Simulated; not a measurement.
# 3-layer Al2O2 (AB) in a perpendicular field

Aim: how the 3-layer Al2O2 (AB) screens a field along its normal, and what the field does to its bands. A positive field points along +c.

Calculated with an electronic-structure code; plane-wave DFT, PBEsol-D3(BJ), built-in PAW.

## 1. Starting point

The cell holds 12 atoms: 6 O and 6 Al. Its edges and angles: a = 2.964 Å, b = 2.964 Å, c = 36.013 Å, α = 90.0°, β = 90.0°, γ = 120.0°. Regions: layer 1: Al2O2, 4 atoms (2 O and 2 Al); layer 2: Al2O2, 4 atoms (2 O and 2 Al); layer 3: Al2O2, 4 atoms (2 O and 2 Al). Vacuum lies along c.

## 2. Relaxing the slab

The starting cell is a guess, so the in-plane lattice and the atoms are relaxed first, with the slab cut off from its images along the normal. The program lengthens the vector along the normal by itself, so c and the volume that it reports differ from the typed ones.

Input file input.yaml:

```yaml
crystal:
  lattice:
    - [2.964, 0.0, 0.0]
    - [-1.482, 2.5668992968, 0.0]
    - [0.0, 0.0, 36.013427904]
  atoms:
    - { symbol: O, position: [0.3333333333, 0.6666666667, 0.2499067854] }
    - { symbol: Al, position: [0.0, 0.0, 0.2728307714] }
    - { symbol: Al, position: [0.0, 0.0, 0.3400279293] }
    - { symbol: O, position: [0.3333333333, 0.6666666667, 0.3629519153] }
    - { symbol: O, position: [0.6666666667, 0.3333333333, 0.4434774351] }
    - { symbol: Al, position: [0.3333333333, 0.6666666667, 0.4664014211] }
    - { symbol: Al, position: [0.3333333333, 0.6666666667, 0.5335985789] }
    - { symbol: O, position: [0.6666666667, 0.3333333333, 0.5565225649] }
    - { symbol: O, position: [0.3333333333, 0.6666666667, 0.6370480847] }
    - { symbol: Al, position: [0.0, 0.0, 0.6599720707] }
    - { symbol: Al, position: [0.0, 0.0, 0.7271692286] }
    - { symbol: O, position: [0.3333333333, 0.6666666667, 0.7500932146] }
  periodic: [true, true, false]
kpoints:
  mp_grid: { grid: [12, 12, 1] }
hamiltonian:
  xc: pbesol
  dispersion: d3bj
scf:
  occupations: { method: fermi_dirac, width: 0.05 }
  convergence: { dr2_threshold: 1.0e-09 }
relax:
  f_tol: 0.004
  max_steps: 90
  cell: {}
output:
  write_potential: true
  write_density: true
  volumetric_format: npy
```

Launch:

```
$ dft run input.yaml --threads 4 --pin off --max-ram 6144MiB --backend cpu --events-out ev --progress --plain --runs-dir out
```

Numbers of over 12 decimals in the logs are rounded to 6 here.

The program printed:

```text
Warning: crystal.periodic: the lattice vector that does not repeat stood 0.000° off the slab's normal, 36.013 Å along it as the deck builds it. The run solves the slab on a vector along the normal, 59.827 Å long, with every atom where it was (on the deck's vector they left 18.00 Å outside them, and the widest stretch free of ions among them is 2.90 Å). A fractional position that the run reports is one of the run's ce [...]
Warning: relax.cell: scf.convergence.dr2_threshold = 1e-9 eV is looser than the 1.52914523469e-10 eV advised for a relaxation that steers and ends on the stress (1e-10 eV for each atom of the cell: 12, times the square of relax.cell.stress_2d_tol = 0.05 N/m over 28.0 Å (the atoms' height at the walk's start and 5 Å past either face), 1.785e-2 GPa, over a crystal's default 0.05). What an SCF threshold leaves in a stress goes as its square root, and in the free energy as the threshold itself, and one threshold admits the most on a small cell: [figures from the program's tests cut] Set scf.convergence.dr2_threshold to 1.52914523469e-10 eV or tighter. [rest of the remark cut]
crystal.periodic: the lattice vector that does not repeat stood 0.000° off the slab's normal, 36.013 Å along it as the deck builds it. The run solves the slab on a vector along the normal, 59.827 Å long, with every atom where it was (on the deck's vector they left 18.00 Å outside them, and the widest stretch free of ions among them is 2.90 Å). A fractional position that the run reports is one of the run's cell, which [...]
Engine: dft, aarch64-unknown-linux-gnu
Pseudopotentials: kind: paw
Pseudopotential: O, paw, valence charge 6, recommended cutoff 420 eV (normal), O.paw
Pseudopotential: Al, paw, valence charge 3, recommended cutoff 420 eV (normal), Al.paw
Functional definition: PBEsol
  exchange = pbesol_x
  correlation = pbesol_c
Crystal: 12 atoms, lattice volume = 455.180 Å³
Basis set: ecut = 420 eV, 8719 PW (Γ), exchange–correlation on 40×40×800 points (8 copies of the dense FFT grid, shifted against one another)
Bands: 39, of which v1, the nominal top of the filled ones, is band 27 counted from 1 (26 counted from 0)
Symmetry: 12 space group operations
Space group: P-6m2 (ITA 187), of the structure as read, at distance tolerance 7.7e-5 Å
k-points: 19 of 144 (time reversal used)
Non-local potential: O, projectors of the file, l = 0: 2, l = 1: 2, l = 2: 1
Non-local potential: Al, projectors of the file, l = 0: 2, l = 1: 2, l = 2: 1
PAW form: soft (Blöchl's): semilocal exchange-correlation on the pseudo side does not see the compensation charge
PAW frozen core: O, regenerated for the run's functional, and the local potential with it (the file was generated under x = pbe(κ = 0.804, μ = 0.219515), c = pbe(β = 0.066725))
PAW frozen core: Al, regenerated for the run's functional, and the local potential with it (the file was generated under x = pbe(κ = 0.804, μ = 0.219515), c = pbe(β = 0.066725))
PAW one-centre angular grid: O, 110 points (default); XC on 64 Gauss nodes
PAW one-centre angular grid: Al, 110 points (default); XC on 64 Gauss nodes
Initial density: superposition of atomic densities (neutral atoms: chi_scale 0, normalization atom), corrected by the library's trained network
Initial wavefunctions: pseudopotential atomic-orbital guess
Functional: x = pbesol(κ = 0.804, μ = 0.123457), c = pbesol(β = 0.046)
SCF iter   1: F=—  HF=-6524.523970 eV  |F-HF|=—  |Δ(HF+E_count)|=         —  Δρ=1.00e-2  dr2=4.51e-1  ethr=1.77e-3  ⟨swp⟩=12.8  Hψ=5839  notcnv=0  defer=28
preconditioner: auto → Resta (q_TF=auto, 1.912 Å⁻¹)  ε∞=2.0  [insulator: Δε(μ)=1.412 eV  Ē_g=12.745 eV  σ=0.050 eV  W_gap=1.00  n_scr=36 (ndim 8)  ℏωp=12.8 eV  f_vac=0.645  D(μ)=0.00/eV (n_scr^D=0)  ε∞_Penn≈2.0  vacuum switching on, ρ_ref=1.2e-2 e/Å³]
SCF iter   2: F=—  HF=-6524.461642 eV  |F-HF|=—  |Δ(HF+E_count)|=   6.23e-2  Δρ=5.51e-3  dr2=1.50e-1  ethr=8.34e-4  ⟨swp⟩=3.5  Hψ=1830  notcnv=0  defer=79
SCF iter   3: F=—  HF=-6524.429705 eV  |F-HF|=—  |Δ(HF+E_count)|=   3.19e-2  Δρ=1.02e-3  dr2=4.01e-3  ethr=2.77e-4  ⟨swp⟩=3.0  Hψ=1426  notcnv=0  defer=79
SCF iter   4: F=—  HF=-6524.432044 eV  |F-HF|=—  |Δ(HF+E_count)|=   2.34e-3  Δρ=7.81e-4  dr2=4.83e-3  ethr=7.43e-6  ⟨swp⟩=3.7  Hψ=1977  notcnv=0  defer=83
SCF iter   5: F=—  HF=-6524.431424 eV  |F-HF|=—  |Δ(HF+E_count)|=   6.20e-4  Δρ=1.09e-4  dr2=5.60e-5  ethr=7.43e-6  ⟨swp⟩=3.1  Hψ=1214  notcnv=0  defer=83
SCF iter   6: F=—  HF=-6524.431463 eV  |F-HF|=—  |Δ(HF+E_count)|=   3.89e-5  Δρ=3.67e-5  dr2=4.38e-6  ethr=1.04e-7  ⟨swp⟩=3.6  Hψ=1662  notcnv=0  defer=83
SCF iter   7: F=—  HF=-6524.431423 eV  |F-HF|=—  |Δ(HF+E_count)|=   4.04e-5  Δρ=1.19e-5  dr2=3.98e-7  ethr=8.11e-9  ⟨swp⟩=2.9  Hψ=1496  notcnv=0  defer=83
SCF iter   8: F=—  HF=-6524.431423 eV  |F-HF|=—  |Δ(HF+E_count)|=   4.60e-7  Δρ=3.60e-6  dr2=4.75e-8  ethr=7.38e-10  ⟨swp⟩=2.8  Hψ=1420  notcnv=0  defer=83
SCF iter   9: F=—  HF=-6524.431423 eV  |F-HF|=—  |Δ(HF+E_count)|=   7.08e-8  Δρ=3.01e-6  dr2=4.26e-8  ethr=8.80e-11  ⟨swp⟩=2.9  Hψ=1463  notcnv=0  defer=83
SCF iter  10: F=-6524.431423 eV  HF=-6524.431423 eV  |F-HF|=8.49e-10  |Δ(HF+E_count)|=   7.39e-9  Δρ=4.51e-7  dr2=6.51e-10  ethr=1.85e-12  ⟨swp⟩=10.3  Hψ=6301  notcnv=0
SCF 1 converged in 10 iterations: F = -6524.431423 eV  dr2 = 6.51e-10
  greatest PAW one-centre occupation: 0.863 electrons in one spin orbital (limit 2), on the O atom at site 4 (counted from 0), in its partial waves of l = 0
relax step   1: F+E_penalty+E_count = -6524.43142344 eV  Δ(F+E_penalty+E_count) = +0.000e0 eV  max|allowed force component| = 3.807e0 eV/Å  Δτ_max = 0.0000 Å  P = -23.554 N/m  Ω = 455.180 Å³  fix = [c, alpha, beta]  reactions: c -0.000 N/m  (10 SCF iters, accepted)
Crystal: 12 atoms, lattice volume = 467.499 Å³
Basis set: ecut = 420 eV, 8839 PW (Γ), exchange–correlation on 40×40×800 points (8 copies of the dense FFT grid, shifted against one another)
Initial density: handed on by an earlier stage of this run
Initial wavefunctions: those handed on with the density
iter 1 solved again at ethr=9.63e-4 eV; its pass at ethr=3.10e-3 eV (dr2=5.20e-1 eV) is discarded
SCF iter   1: F=—  HF=-6525.879731 eV  |F-HF|=—  |Δ(HF+E_count)|=         —  Δρ=9.60e-3  dr2=5.20e-1  ethr=9.63e-4  ⟨swp⟩=3.1  Hψ=4839  notcnv=0  defer=2
preconditioner: auto → Resta (q_TF=auto, 1.904 Å⁻¹)  ε∞=1.9  [insulator: Δε(μ)=1.344 eV  Ē_g=13.236 eV  σ=0.050 eV  W_gap=1.00  n_scr=36 (ndim 8)  ℏωp=12.6 eV  f_vac=0.652  D(μ)=0.00/eV (n_scr^D=0)  ε∞_Penn≈1.9  vacuum switching on, ρ_ref=1.3e-2 e/Å³]
[...]
relax step   6: F+E_penalty+E_count = -6526.14103797 eV  Δ(F+E_penalty+E_count) = +2.420e-4 eV  max|allowed force component| = 4.282e-3 eV/Å  Δτ_max = 0.0065 Å  P = -0.026 N/m  Ω = 445.923 Å³  energy of the carried Pulay correction = +1.049e-2 eV  fix = [c, alpha, beta]  reactions: c -0.000 N/m  (8 SCF iters, accepted)
[...]
relax step   7: F+E_penalty+E_count = -6526.14111359 eV  Δ(F+E_penalty+E_count) = -7.562e-5 eV  max|allowed force component| = 8.591e-4 eV/Å  Δτ_max = 0.0099 Å  P = +0.017 N/m  Ω = 445.888 Å³  energy of the carried Pulay correction = +1.053e-2 eV  fix = [c, alpha, beta]  reactions: c +0.000 N/m  (9 SCF iters, accepted)
[...]
relax step   8: F+E_penalty+E_count = -6526.13239017 eV  Δ(F+E_penalty+E_count) = +8.723e-3 eV  max|allowed force component| = 1.369e-3 eV/Å  Δτ_max = 0.0000 Å  P = -0.316 N/m  Ω = 445.888 Å³  fix = [c, alpha, beta]  reactions: c -0.000 N/m  stress off target by 3.16e-1 N/m on what of the cell is left free  SCF on the basis re-selected at this cell (its energy is not comparable with the rows above)  (6 SCF iters)
[...]
relax step   9: F+E_penalty+E_count = -6526.13284684 eV  Δ(F+E_penalty+E_count) = -4.567e-4 eV  max|allowed force component| = 8.458e-4 eV/Å  Δτ_max = 0.0035 Å  P = -0.000 N/m  Ω = 445.520 Å³  energy of the carried Pulay correction = +3.947e-4 eV  fix = [c, alpha, beta]  reactions: c -0.000 N/m  (8 SCF iters, accepted)
iter 1 solved again at ethr=3.16e-7 eV; its pass at ethr=3.10e-3 eV (dr2=1.71e-4 eV) is discarded
SCF iter   1: F=—  HF=-6526.132532 eV  |F-HF|=—  |Δ(HF+E_count)|=         —  Δρ=3.99e-6  dr2=1.65e-8  ethr=3.16e-7  ⟨swp⟩=6.4  Hψ=9452  notcnv=0
eigensolver tolerance schedule: the retry pair's looser diagonalisation over-reported the residual by 10347.50 of it (diagonalisation noise at an unbounded share of the residual, at the tolerance the schedule requests for it); recorded, not acted on — ethr = c·dr2/N_el stays at c = 1.0e-1
preconditioner: auto → Resta (q_TF=auto, 1.919 Å⁻¹)  ε∞=1.9  [insulator: Δε(μ)=0.969 eV  Ē_g=13.800 eV  σ=0.050 eV  W_gap=1.00  n_scr=36 (ndim 8)  ℏωp=12.9 eV  f_vac=0.664  D(μ)=0.00/eV (n_scr^D=0)  ε∞_Penn≈1.9  vacuum switching on, ρ_ref=1.4e-2 e/Å³]
SCF iter   2: F=—  HF=-6526.132452 eV  |F-HF|=—  |Δ(HF+E_count)|=   7.99e-5  Δρ=2.17e-6  dr2=8.54e-9  ethr=3.06e-11  ⟨swp⟩=5.8  Hψ=2681  notcnv=0
SCF iter   3: F=—  HF=-6526.132452 eV  |F-HF|=—  |Δ(HF+E_count)|=  9.95e-10  Δρ=1.17e-6  dr2=1.97e-9  ethr=1.58e-11  ⟨swp⟩=2.6  Hψ=1197  notcnv=0
SCF iter   4: F=-6526.132452 eV  HF=-6526.132452 eV  |F-HF|=8.66e-10  |Δ(HF+E_count)|=   1.46e-9  Δρ=5.38e-7  dr2=6.22e-10  ethr=1.85e-12  ⟨swp⟩=19.9  Hψ=6420  notcnv=0
SCF 10 converged in 4 iterations: F = -6526.132452 eV  dr2 = 6.22e-10
relax step  10: F+E_penalty+E_count = -6526.13245216 eV  Δ(F+E_penalty+E_count) = +3.947e-4 eV  max|allowed force component| = 8.116e-4 eV/Å  Δτ_max = 0.0000 Å  P = -0.006 N/m  Ω = 445.520 Å³  fix = [c, alpha, beta]  reactions: c -0.000 N/m  stress off target by 6.35e-3 N/m on what of the cell is left free  SCF on the basis re-selected at this cell (its energy is not comparable with the rows above)  (4 SCF iters)
basis re-selected at this cell: Δ(F+E_penalty+E_count) = +3.947e-4 eV, ΔP = -0.006 N/m vs the last step (what re-selecting the basis moved, of the pressure what is left beyond the Pulay correction that the steps carried, after the strain that the cell walked since its last selection, with what the two solves' SCF thresholds leave and, on support functions, any second-order correction that the steps lacked; it is no m [...]
WARN: The output density's exchange-correlation potential varies sharply where the density is thin. Do not read a vacuum level from v_tot or v_xc, or from such a field of the output density. On a cell that repeats whose density bears no net charge and no dipole along the vacuum's axis use v_es (v_loc + v_h of the components); under efield.dipole_correction with no amplitude use v_es + v_field, which holds any externa [...]
SCF converged after 4 iterations
Free energy (F): -6526.132452 eV
Harris-Foulkes:  -6526.132452 eV  (|F-HF|=8.66e-10)
Internal energy: -6526.132449 eV  (E = F + TS)
E sigma→0 (E₀):  -6526.132451 eV
Entropy (-TS):   -0.000003 eV (-0.000 meV/atom)
Fermi energy:    -4.315778 eV
--- Per-component energies (eV) ---
  E_band       = -731.499483
  E_kinetic    = 1211.682215
  E_local      = -303095.585910  (includes V_loc(G=0)·N_el)
  E_nonlocal   = 351.113959
  E_hartree    = 150892.141462
  E_xc         = -678.737230
  E_vxc        = -742.584747  (∫ρ·V_xc dr)
  E_paw        = -3646.639589  (= ΣΔE_a)
  E_vpaw       = -240.416618  (= ΣTr[D̂ρ^β])
  E_aug_tail   = 0.014997  (compensation charges beyond the density's cutoff)
  E_ewald      = 148441.381371
  E_disp       = -1.830286  (pairwise vdW)
  E_core_change = 0.326562  (= ΣΔE_core)
  E_smearing   = -0.000003  (= −TS)
  E_closure    = -0.000000  (closes the sum)
  Σ components = -6526.132452   (vs F -6526.132452, Δ=0.00e0)
--- Forces (eV/Å), atoms counted from 1 ---
  atom   1  O      0.00000000     0.00000000    -0.00071169
  atom   2  Al     0.00000000    -0.00000000     0.00081161
  atom   3  Al     0.00000000    -0.00000000    -0.00065718
  atom   4  O      0.00000000     0.00000000     0.00055401
  atom   5  O      0.00000000     0.00000000    -0.00055185
  atom   6  Al     0.00000000    -0.00000000     0.00079023
  atom   7  Al     0.00000000    -0.00000000    -0.00079023
  atom   8  O     -0.00000000     0.00000000     0.00055185
  atom   9  O      0.00000000     0.00000000    -0.00055401
  atom  10  Al     0.00000000    -0.00000000     0.00065718
  atom  11  Al     0.00000000    -0.00000000    -0.00081161
  atom  12  O      0.00000000     0.00000000     0.00071169
  max |Σ_I F_I| component: 7.77e-16 eV/Å
--- 2D stress c σ (N/m, compression-positive) ---
       -0.006351       0.000000       0.000000
        0.000000      -0.006351       0.000000
        0.000000       0.000000       0.000000
  P = ½ c Tr σ = -0.0064 N/m
--- Band table (eV; the first three rows and the last of 19) ---
  k-point 0: bands = [... 23 lower, -9.4888, -7.8351, -7.4242, -6.8697, -3.3835, -3.0896, -2.5401, -0.8693, ... 8 higher]
  k-point 1: bands = [... 23 lower, -9.5351, -7.5967, -7.2644, -6.7766, -3.0263, -2.7663, -2.2495, -0.6563, ... 8 higher]
  k-point 2: bands = [... 23 lower, -9.6590, -7.1722, -6.9601, -6.5922, -2.1918, -2.0076, -1.5801, -0.1666, ... 8 higher]
  k-point 18: bands = [... 23 lower, -9.1177, -4.9389, -4.9379, -4.7799, -3.6001, -3.5985, -3.4553, -0.6893, ... 8 higher]
  the weakly bound empty levels are not read free of the cell's end (no_gap_told)
--- Relaxed structure (8 steps of the walk, 8 accepted, 2 SCFs on fresh bases) ---
  F+E_penalty+E_count = -6526.13245216 eV   max|allowed force component| = 8.116e-4 eV/Å   (the final SCF, on the basis selected at the relaxed cell)
  cell:  # Å, volume = 445.5202 Å³
    - [2.932380, 0, 0.0]
    - [-1.466190, 2.539516, 0.0]
    - [0.0, 0.0, 59.826856]
  atoms:
    - { symbol: O, position: [0.333333, 0.666667, 0.159493] }
    - { symbol: Al, position: [-1.2335811382928905e-17, -3.0839528462168923e-17, 0.170666] }
    - { symbol: Al, position: [-1.233581138292889e-17, -3.0839528462168923e-17, 0.214143] }
    - { symbol: O, position: [0.333333, 0.666667, 0.225221] }
    - { symbol: O, position: [0.666667, 0.333333, 0.268241] }
    - { symbol: Al, position: [0.333333, 0.666667, 0.279269] }
    - { symbol: Al, position: [0.333333, 0.666667, 0.322692] }
    - { symbol: O, position: [0.666667, 0.333333, 0.333720] }
    - { symbol: O, position: [0.333333, 0.666667, 0.376740] }
    - { symbol: Al, position: [-1.2335811382928896e-17, -3.083952846216893e-17, 0.387818] }
    - { symbol: Al, position: [-1.2335811382928908e-17, -3.0839528462168923e-17, 0.431295] }
    - { symbol: O, position: [0.333333, 0.666667, 0.442467] }
```

Wall time 2.9 min (4 threads of Arm Neoverse N1, shared host); peak memory 0.91 GiB; 11 min of CPU time.

Relaxation path:

```
step  energy less that of the first step (eV)  largest force component (eV/Å)  volume (Å³)
   1                                   0.0000                          3.8075       455.18
   2                                  -1.2842                          0.9032       467.50
   3                                  -1.6791                          0.0772       450.11
   4                                  -1.7091                          0.0884       444.72
   5                                  -1.7099                          0.0200       445.62
   6                                  -1.7096                          0.0043       445.92
   7                                  -1.7097                          0.0009       445.89
  8*                                  -1.7010                          0.0014       445.89
   9                                  -1.7014                          0.0008       445.52
 10*                                  -1.7010                          0.0008       445.52
```

Relaxation steps marked * repeat the geometry before them on a plane-wave basis chosen anew for their cell, so energy and pressure can jump there.

The run keeps the 12 symmetry operations that it works with, so distortions that break them were not tested.

```
cell as run  before  after  change
      a (Å)   2.964  2.932  -1.1 %
      b (Å)   2.964  2.932  -1.1 %
```

The atoms that moved most (Å, along periodic axes as changes of fractional coordinates times the final cell, across vacuum about the mean position):

```csv
atom,dx,dy,dz,length
Al3,0.000,0.000,0.566,0.566
Al10,0.000,0.000,-0.566,0.566
O1,0.000,0.000,0.542,0.542
O12,0.000,0.000,-0.542,0.542
O9,0.000,0.000,-0.403,0.403
O4,0.000,0.000,0.403,0.403
Al2,0.000,0.000,0.385,0.385
Al11,0.000,0.000,-0.385,0.385
```

The lattice constant a goes from 2.964 to 2.932 Å.

(Continued in part 2 of 4.)

[Logs are printed without paths, hosts, clocks, repeated set-up lines and the standing remarks that a program may print on its own settings, such as how far it seeks lower states.]

[Hosts, paths, dates, database ids (printed as entryN), source tags and the programs' standing remarks are cut or masked in the printed files.]

[Maps of the electrostatic potential energy from the program leave out the sawtooth potential of an applied field or a dipole correction, so their vacuum need not be flat; planar profiles and work functions include it.]
